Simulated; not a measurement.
# Molecular dynamics of twisted Janus MoSSe bilayer, 21.79° (42 atoms), part 2 of 2

Aim: follow twisted Janus MoSSe bilayer, 21.79° (42 atoms) for a short time with forces from DFT, then look at structure and electrons in the last frame.

Kohn-Sham DFT, r2SCAN+D3(BJ), PAW (set soft_2), plane waves.

The cell: 14 Mo, 14 S and 14 Se. The Brillouin zone is sampled at Γ only, in a cell whose shortest periodic width is 7 Å.

So far. Step 2 (Dynamics started at 400 K): Over the second half of 182 fs the temperature averages 288 K with swings of 67 K r.m.s. The conserved energy stays within 0.14 meV/atom, peak to peak. From first frame to last Se has the largest mean square displacement, 0.026 Å² at the end; the farthest move is 0.27 Å. The mean temperature of 288 K lies well off the 400 K of the input, so the thermostat hasn't yet brought the run to equilibrium. The run spans 0.18 ps, too short for its means to be equilibrium values.

### 4. Single point at the last frame

The last frame is solved again with fuller output, to read the electronic structure of a thermally displaced geometry.

File input.yaml:

```yaml
crystal:
  lattice:
    - [8.5193, 0.0, 0.0]
    - [-4.25965, 7.37793, 0.0]
    - [0.0, 0.0, 21.66]
  atoms:
    - { symbol: Mo, position: [0.18844, 0.24166, 0.34889] }
    - { symbol: S, position: [0.24178, 0.06124, 0.42496] }
    - { symbol: Se, position: [0.24381, 0.04472, 0.27996] }
    - { symbol: Mo, position: [0.33172, 0.68474, 0.35157] }
    [... 32 atom lines left out ...]
    - { symbol: Mo, position: [0.52607, 0.70199, 0.65498] }
    - { symbol: S, position: [0.50063, 0.46965, 0.72519] }
    - { symbol: Se, position: [0.49647, 0.46787, 0.57553] }
    - { symbol: Mo, position: [0.68045, 0.41889, 0.65538] }
    - { symbol: S, position: [0.63325, 0.1824, 0.72204] }
    - { symbol: Se, position: [0.62274, 0.17029, 0.57706] }
kpoints:
  mp_grid: { grid: [1, 1, 1] }
hamiltonian:
  xc: r2scan
  dispersion: d3bj
scf:
  occupations: { method: gaussian, width: 0.05 }
output:
  forces: true
  populations: intrinsic
  dos:
    method: { smearing: { sigma: 0.1 } }
    de: 0.1
    projected:
      site_lists:
        Mo: [Mo]
        S: [S]
        Se: [Se]
        layer_1: [0, 1, 2, 3, 4, 5, 6, 7, 8, 9, 10, 11, 12, 13, 14, 15, 16, 17, 18, 19, 20]
        layer_2: [21, 22, 23, 24, 25, 26, 27, 28, 29, 30, 31, 32, 33, 34, 35, 36, 37, 38, 39, 40, 41]
  eigenvalues: true
  write_density: true
  write_potential: true
  volumetric_format: npy
```

Run with:

```sh
$ dft run input.yaml --threads 4 --pin off --max-ram 8192MiB --backend cpu --events-out ev --progress --plain --runs-dir out
```

The program printed:

```text
[...]
Crystal: 42 atoms, lattice volume = 1361.435 Å³
Basis set: ecut = 500 eV, 34591 PW (Γ), exchange–correlation on 256×256×640 points (64 copies of the dense FFT grid, shifted against one another)
Bands: 303, of which v1, the nominal top of the filled ones, is band 252 counted from 1 (251 counted from 0)
Symmetry: 1 space group operations
[...]
k-points: 1
[...]
SCF iter   1: F=—  HF=-158963.988060 eV  |F-HF|=—  |Δ(HF+E_count)|=         —  Δρ=9.04e-3  dr2=2.41e0  dr2_τ=5.80e-1  ethr=1.77e-3  ⟨swp⟩=7.0  Hψ=1190  notcnv=0  defer=2
[...]
SCF iter  13: F=-158964.361983 eV  HF=-158964.361983 eV  |F-HF|=2.22e-8  |Δ(HF+E_count)|=   4.35e-8  Δρ=1.59e-6  dr2=4.48e-8  dr2_τ=3.66e-9  ethr=1.98e-11  ⟨swp⟩=18.0  Hψ=2414  notcnv=0
SCF 1 converged in 13 iterations: F = -158964.361983 eV  dr2 = 4.48e-8
[...]
WARN: The output density's exchange-correlation potential varies sharply where the density is thin. Do not read a vacuum level from v_tot or v_xc, or from such a field of the output density. On a cell that repeats whose density bears no net charge and no dipole along the vacuum's axis use v_es (v_loc + v_h of the components); [...]
SCF converged after 13 iterations
Free energy (F): -158964.361983 eV
[...]
Internal energy: -158964.361983 eV  (E = F + TS)
E sigma→0 (E₀):  -158964.361983 eV
Fermi energy:    5.073446 eV
[...]
--- Forces (eV/Å), atoms counted from 1 ---
  atom   1  Mo    -0.41336238     0.90378447     0.55228977
  atom   2  S      0.15278092     0.05464811    -0.36483816
  atom   3  Se    -0.11870812     0.50630144    -1.02135934
  atom   4  Mo     1.03179837    -0.48507772     0.52752826
  atom   5  S     -0.01100689     0.35975675     0.13743853
  atom   6  Se     0.67107471    -0.32300335     0.79015037
  atom   7  Mo    -0.97576390    -0.38909957    -0.25818576
  atom   8  S      0.44352355    -0.26069348    -0.27418280
  atom   9  Se    -0.25248811    -0.33225469    -0.30042068
  atom  10  Mo    -0.22040745    -0.11789679     0.89053203
  atom  11  S      0.11091483     0.27870643    -0.19468723
  atom  12  Se     0.75273395    -0.59659630    -0.49450161
  atom  13  Mo    -0.64744255     0.22004837     0.62592934
  atom  14  S      0.06358202    -0.01951533     0.29193816
[...]
atom  41  S      0.04806584    -0.75912516     0.57760626
  atom  42  Se    -0.02442179     0.05881805     0.25790421
  max |Σ_I F_I| component: 8.65e-5 eV/Å
--- Band table (eV) ---
[...]
--- intrinsic populations: 42 sites ---
  site symbol       q [e]
     0     Mo     13.7393
     1      S      6.1712
     2     Se     16.0715
[...]
41     Se     16.1354
  spilling = -0.000000 (of n_electrons = 504.000000)
```

The job ended after 57 s (4 threads of Arm Neoverse V2, shared host; peak memory 3.7 GiB; 3.7 min of CPU time).

The program notes that the exchange-correlation potential is rough where the density is thin.

Read from the output:

| Item | Value |
| --- | --- |
| free energy | -158964.3620 eV |
| free energy per atom | -3784.8658 eV/atom |
| SCF cycles | 13 |
| r.m.s. force component | 0.4638 eV/Å |
| longest force | 1.256 eV/Å |
| Fermi energy | 5.073 eV |
| gap (highest filled to lowest empty level) | 1.29 eV |

Length of the force by element:

```csv
element,coordination,atoms,mean length of the force (eV/Å),spread,least,most
Mo,all,14,0.880,0.247,0.342,1.26
S,all,14,0.637,0.239,0.299,1.20
Se,all,14,0.755,0.258,0.266,1.15
```

Intrinsic-atomic-orbital charges by element:

```csv
element,coordination,atoms,mean charge (e),spread,least,most
Mo,all,14,0.242,0.0111,0.228,0.261
S,all,14,-0.145,0.0151,-0.171,-0.119
Se,all,14,-0.0971,0.0272,-0.145,-0.0523
```

By region:

```
 region  atoms  mean length of the force (eV/Å)  net charge (e)
layer 1     21                            0.742           -0.01
layer 2     21                            0.773            0.01
```

States in the cell by windows of 0.5 eV, zero at the Fermi level; the larger projections on atomic orbitals stand beside the total:

```csv
from (eV),to (eV),total,layer 1,layer 2,Mo d,S p,Se p
-10,-7.5,0.0,0.0,0.0,0.0,0.0,0.0
-7.5,-7,2.0,1.8,0.2,0.6,0.6,0.6
-7,-6.5,12.8,11.4,1.2,4.1,3.7,4.0
-6.5,-6,14.5,3.4,10.9,4.5,4.2,4.7
-6,-5.5,13.5,9.4,4.0,4.0,4.6,4.3
-5.5,-5,21.2,10.9,10.1,4.9,7.2,6.9
-5,-4.5,18.7,8.8,9.7,4.9,6.3,5.6
-4.5,-4,13.1,4.2,8.8,4.4,5.1,2.9
-4,-3.5,13.8,8.3,5.3,5.1,4.6,3.7
-3.5,-3,17.8,10.6,6.8,5.8,5.6,5.4
-3,-2.5,23.5,11.7,11.4,6.0,7.2,9.2
-2.5,-2,16.2,5.3,10.7,5.2,4.8,5.5
-2,-1.5,14.6,9.1,5.3,9.0,2.4,2.7
-1.5,-1,12.3,1.5,10.7,7.7,2.5,1.8
-1,-0.5,1.9,0.3,1.6,1.2,0.5,0.2
-0.5,0,0.1,0.0,0.1,0.0,0.0,0.0
0,0.5,0.0,0.0,0.0,0.0,0.0,0.0
0.5,1,11.9,10.4,1.0,7.4,1.5,2.3
1,1.5,22.2,12.8,8.8,15.3,2.2,3.3
1.5,2,21.2,8.9,11.7,13.4,3.9,2.6
2,2.5,20.1,10.0,9.3,9.7,4.6,4.5
2.5,3,12.8,0.6,11.6,5.9,2.7,3.2
```

Between -26 and -10 eV lie 56 more states.

The stored curve holds about 252 of the 504 electrons; the rest, give or take the few that broadening carries across the Fermi level, lie in deeper levels below its range.

The levels nearest the highest filled one (over half full), pooled over k-points and spins:

| level less the highest filled one (eV) | occupation |
| --- | --- |
| -0.768 | 2 |
| -0.705 | 2 |
| -0.614 | 2 |
| -0.606 | 2 |
| -0.580 | 2 |
| 0 | 2 |
| 1.29 | 0 |
| 1.32 | 0 |
| 1.34 | 0 |
| 1.42 | 0 |
| 1.46 | 0 |
| 1.48 | 0 |

Planar average of the electrostatic potential energy along the normal, with the Fermi level as zero, after a running mean with a triangular window 4 Å wide at its base:

```csv
height (Å),potential energy (eV)
0.0,4.82
0.7,4.73
1.2,4.65
1.9,4.56
2.4,4.47
3.1,4.23
3.7,3.60
4.3,1.97
4.9,-0.03
5.6,-3.33
6.1,-6.29
6.8,-9.45
7.4,-11.50
8.0,-11.37
8.7,-9.04
9.2,-6.17
9.9,-2.12
10.4,-0.11
11.1,0.34
11.6,-0.87
12.3,-4.02
12.9,-6.84
13.5,-9.71
14.1,-11.07
14.8,-10.30
15.4,-7.46
16.0,-4.20
16.7,0.04
17.2,2.50
17.9,4.42
18.4,5.05
19.1,5.14
19.6,5.09
20.3,5.00
20.8,4.93
21.5,4.84
```

Electrostatic potential energy in the cb plane at fractional x = 0.928, with atoms of Mo and Se and S within 0.2 Å of it. With pseudopotentials it is smooth inside the atoms' cores, unlike the true potential.

Values in eV, 12 rows by 16 columns, each cell a mean:
```
  9   9   7   5   4   5   6   9   9   5   3  -8   2   7  10  10
  9   9   2  -9   2   2  -1   7   9   7  -8 -34 -11   8  10  10
  9   9   3  -8  -6  -8   0   7   9   7  -7 -34 -10   8  10  10
  9   9   7   4  -2  -3   6   9   7  -8  -7  -6  -8  -7   9  10
  9   9   7   5   5   5   7   9   5  -7  -9   5 -22 -24   8  10
  9   9   7   4  -4  -2   5   8   7  -9  -5   4 -10 -12   9  10
  9   9   8   4 -28 -26   5   9   9   6   6   4   6   7  10  10
  9   9   8   3 -29 -26   5   9   9   8   7   6   7   8  10  10
  9   9  -2  -9  -5  -6 -12   5   9   4   2  -2   3   4  10  10
  9   8  -8  -8   0  -5 -32  -4   9   4  -2 -24  -2   5  10  10
  9   9  -5 -11   1   0 -18   3   9   7   3 -11   3   8  10  10
  9   9   7   4   2   2   6   9   9   6   6   4   6   8  10  10
```
Columns run along c (16.0 Å, from fractional 0.13 to 0.87 of the cell; values clipped at the 3rd and 97th percentile), rows up along b (8.5 Å). Atoms in or near the plane, at fractional coordinates: Mo at (0.35, 0.39), Se at (0.27, 0.20), Mo at (0.65, 0.84), S at (0.72, 0.61), Se at (0.58, 0.60).

Valence density in the cb plane at fractional x = 0.928, with atoms of Mo and Se and S within 0.2 Å of it. It is the smooth field of the valence electrons, not physical close to the nuclei.

Ten steps, logarithmic in the rise over the least value, from '0' (0 e/Å³) to '9' (27 e/Å³), each cell a mean:
```
00111111100000000011111111111100000000000000
11111111111100000011112333211100000000000000
12221111122110000001113565421000000000000000
23322112222210000000114666521000000000000000
22322222222210000000114666421000000000000000
12222233222110000011223454321100000000000000
11111122111100000123322222223221000000000000
00111111100000001247642111233331000000000000
01111111100000001369952111331232000000000000
01111111111100001258852111232332000000000000
01111121111100000134432111233321000000000000
01112444211100000012211111122110000000000000
00124666421000000000111111111000000000000000
00124666421000000000000111000000000000000000
01124665421000000000000111111000000000000000
12222343222110000001111111111110000000000000
34322112233321000011211222122210000000000000
68742111233332000012222333222210000000000000
79842111232332000011222343222110000000000000
57632111233331000001112333211100000000000000
33322111222221000000111122110000000000000000
11111111111100000000111111110000000000000000
00111111100000000001111111111100000000000000
```
Columns run along c (16.0 Å, from fractional 0.25 to 0.99 of the cell), rows up along b (8.5 Å). Atoms in or near the plane, at fractional coordinates: Mo at (0.35, 0.39), Se at (0.27, 0.20), Mo at (0.65, 0.84), S at (0.72, 0.61), Se at (0.58, 0.60).

Mean intrinsic-atomic-orbital charges: Mo +0.24, S -0.15, Se -0.10 e. Charges this small depend on the projection, at times even in sign. The largest share in the top eV of filled states is Mo d (63 % of the projected weight), and in the lowest eV of empty states Mo d (68 % of the projected weight). The potential slopes across the vacuum by 0.13 eV/Å: the slab bears a dipole, and with periodic images along the normal there is no flat vacuum level to read.

Local excerpt of 13 atoms (numbers count through the whole input) about Mo13, picked at random; x, y, z are measured from there.

| atom | x | y | z | distance (Å) | bonds | intrinsic-atomic-orbital charge (e) | Fx | Fy | Fz (eV/Å) |
| --- | --- | --- | --- | --- | --- | --- | --- | --- | --- |
| Mo13 | 0.00 | 0.00 | 0.00 | 0.00 | 6 | 0.23 | -0.65 | 0.22 | 0.63 |
| S14 | 1.14 | -1.44 | 1.52 | 2.38 | 3 | -0.14 | 0.06 | -0.02 | 0.29 |
| S17 | 0.58 | 1.79 | 1.52 | 2.42 | 3 | -0.15 | -0.23 | -0.47 | -0.60 |
| S8 | -1.87 | -0.33 | 1.56 | 2.46 | 3 | -0.16 | 0.44 | -0.26 | -0.27 |
| Se9 | -1.83 | -0.27 | -1.65 | 2.48 | 3 | -0.09 | -0.25 | -0.33 | -0.30 |
| Se15 | 1.24 | -1.43 | -1.64 | 2.50 | 3 | -0.08 | -0.23 | 0.50 | -0.66 |
| Se18 | 0.52 | 1.73 | -1.77 | 2.52 | 3 | -0.12 | 0.15 | 0.24 | 0.41 |
| Mo1 | 2.37 | 2.05 | -0.08 | 3.14 | 6 | 0.26 | -0.41 | 0.90 | 0.55 |
| Mo10 | 0.49 | -3.15 | -0.05 | 3.18 | 6 | 0.24 | -0.22 | -0.12 | 0.89 |
| Mo19 | 3.02 | -1.10 | 0.10 | 3.22 | 6 | 0.23 | -0.34 | -0.01 | 0.06 |
| Mo7 | -3.03 | 1.11 | 0.07 | 3.23 | 6 | 0.23 | -0.98 | -0.39 | -0.26 |
| Mo16 | -0.71 | 3.16 | -0.02 | 3.23 | 6 | 0.25 | 0.57 | 0.21 | 0.15 |
| Mo4 | -2.55 | -2.05 | -0.02 | 3.28 | 6 | 0.25 | 1.03 | -0.49 | 0.53 |

The column of bonds counts only the pairs Mo-S within 3.03 Å, Mo-Se within 3.21 Å; other neighbours, such as metal atoms beside each other in a compound, aren't counted, and periodic images can show an atom twice.

### 5. What came out

```json
{
  "mean temperature, second half": "288.4 K",
  "temperature swing, second half": "66.91 K",
  "slope of the conserved energy against time, by least squares": "0.2079 meV/atom/ps",
  "free energy per atom": "-3784.8658 eV/atom",
  "r.m.s. force component": "0.4638 eV/Å",
  "gap (highest filled to lowest empty level)": "1.29 eV",
  "wall time of the 2 DFT runs": "41 min"
}
```

In words: Over the second half of 182 fs the temperature averages 288 K with swings of 67 K r.m.s. The conserved energy stays within 0.14 meV/atom, peak to peak. The mean temperature of 288 K lies well off the 400 K of the input, so the thermostat hasn't yet brought the run to equilibrium. The run spans 0.18 ps, too short for its means to be equilibrium values. Counting bonds as in the table, all Mo atoms have 6, all S atoms have 3 and all Se atoms have 3 bonded neighbours. Between filled and empty levels lie 1.29 eV at Γ alone; the mesh holds the band edges only if they fold onto it, so the gap at this level can be narrower or closed, while semilocal functionals tend to narrow gaps against experiment.

Caveats: The slab bears a dipole and has periodic images along its normal, so a spurious field crosses the vacuum.

[Logs are printed without paths, hosts, clocks, repeated set-up lines and the standing remarks that a program may print on its own settings, such as how far it seeks lower states.]

[Hosts, paths, dates, database ids (printed as entryN), source tags and the programs' standing remarks are cut or masked in the printed files.]
